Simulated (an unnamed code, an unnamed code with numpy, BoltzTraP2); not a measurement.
Computed results, one entry a study.

```json
{"subject": "Ba2SeO (invented, CuAu-ordered zincblende type): polar coupling, polarons and model mobilities", "lattice_ang": [[4.6786, -0.0, 0.0], [-0.0, 4.6786, 0.0], [0.0, 0.0, 6.4911]], "atoms": [["O", 1.0, 0.0, 1.0], ["Se", 0.5, 0.5, 0.5], ["Ba", 1.0, 0.5, 0.1869], ["Ba", 0.5, 1.0, 0.8131]], "method": "DFT PBE, scalar-relativistic, plane waves, PAW", "program": "unnamed code and the unnamed code with numpy post-processing", "settings_of_one_run": "cutoff 420 eV, 6×6×4 k-mesh, fixed occupations", "cost": "3 runs, 2.8 min in all on 2 threads of Intel Xeon Platinum 8488C (Sapphire Rapids), shared host (the runs of this entry)", "notes": "The structure was built from a prototype and need not be the compound’s stable phase. The continuum model cannot tell whether a carrier traps itself on a few atoms, as holes do in many halides and oxides. Two models stand side by side: the polaron model dresses the carrier and counts polar modes alone, while the relaxation-time model keeps the bare mass and adds acoustic and impurity scattering, so their mobilities need not agree. Hellwarth’s formula also reads low where kT is well under the phonon energy, by about 3kT/2ħω. These are closed-form models on parabolic, isotropic bands, good for trends. They leave out intervalley, optical deformation and piezoelectric scattering, so where polar coupling is weak the mobilities can be several times too high, for holes up to ten times. Semilocal functionals usually give gaps that are too small, and light masses that are too light along with them. Spin–orbit coupling is left out, which can shift and split bands of the heavier elements. The structure was built on a prototype and is not known to exist; its stability against other structures was not tested.", "results": {"electron_polaron": "α = 1.78, binding 61.7 meV, Hellwarth mobility (polar modes) 35.9 cm²/Vs at 300 K", "hole_polaron": "α = 4.01, binding 145 meV, Hellwarth mobility (polar modes) 1.69 cm²/Vs at 300 K", "electron_mobility_model_300_k_1e17_cm_minus3": "57.6 cm²/Vs", "electron_hydrogenic_level": "53.4 meV, effective-mass donor or acceptor, conductivity mass and static constant", "electron_bohr_radius": "13.2 Å"}}
```

[Launcher and loader lines and one remark on files are left out of these logs.]

[Logs are printed without paths, hosts, clocks, repeated set-up lines and the standing remarks that a program may print on its own settings, such as how far it seeks lower states.]

[Hosts, paths, dates, database ids (printed as entryN), source tags and the programs' standing remarks are cut or masked in the printed files.]
